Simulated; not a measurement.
# Calculated records

**Simulated STM of WGe2N4, 2 layers, AA'**

The cell holds 14 atoms: 8 N, 4 Ge and 2 W. Cell: a = 2.998 Å, b = 2.998 Å, c = 34.669 Å, α = 90.0°, β = 90.0°, γ = 120.0°. Vacuum lies along c.

| Property | Result |
| --- | --- |
| method | plane-wave DFT, PBE-D3(BJ), built-in PAW; Tersoff-Hamann images (and 3 further levels or steps) |
| program | unnamed code |
| settings of one run | cutoff 420 eV, 24×24×1 k-mesh, Fermi-Dirac occupations, smearing width 0.05 eV, surface WGe2N4, 2 layers, AA', biases (-1.2, -2, -2.8, 1.2, 2, 2.8) V, heights (2.5, 4) Å |
| cost | 6 runs, 6.2 min in all on 4 threads of Arm Neoverse V2, shared host (the runs of this entry) |
| notes | The program’s warnings: published levels not confirmed and xc potential rough in thin density. Spin-orbit coupling is left out, which matters for the bands of elements this heavy. The outer anions sit over the metal atoms, one of several polytypes of such layers and not the lowest for every compound. |
| filled states, sample bias -1.2 V, setpoint the mean density at 2.5 Å | corrugation 0.12 Å, highest over N |
| filled states, sample bias -1.2 V, setpoint the mean density at 4 Å | corrugation 0.016 Å, highest over N |
| filled states, sample bias -2 V, setpoint the mean density at 2.5 Å | corrugation 0.21 Å, highest over N |
| filled states, sample bias -2 V, setpoint the mean density at 4 Å | corrugation 0.030 Å, highest over N |
| filled states, sample bias -2.8 V, setpoint the mean density at 2.5 Å | corrugation 0.23 Å, highest over N |
| filled states, sample bias -2.8 V, setpoint the mean density at 4 Å | corrugation 0.039 Å, highest over N |
| empty states, sample bias +1.2 V, setpoint the mean density at 2.5 Å | corrugation 0.048 Å, highest over Ge |
| empty states, sample bias +1.2 V, setpoint the mean density at 4 Å | corrugation 0.0039 Å, too flat to name a site |
| empty states, sample bias +2 V, setpoint the mean density at 2.5 Å | corrugation 0.14 Å, highest over N |
| empty states, sample bias +2 V, setpoint the mean density at 4 Å | corrugation 0.028 Å, highest over N |
| empty states, sample bias +2.8 V, setpoint the mean density at 2.5 Å | corrugation 0.12 Å, highest over Ge |
| empty states, sample bias +2.8 V, setpoint the mean density at 4 Å | corrugation 0.024 Å, highest over N |

The bright spots lie over N in the filled states and over Ge or, by bias and height, over N in the empty states, with corrugations from 0.0039 to 0.23 Å. Between 3 and 5 Å the density falls as exp(−2κz) with κ from 0.95 to 1.29 Å⁻¹, so the current drops by a factor of 6.7 to 13 per ångström.

[Hosts, paths, dates, database ids (printed as entryN), source tags and the programs' standing remarks are cut or masked in the printed files.]
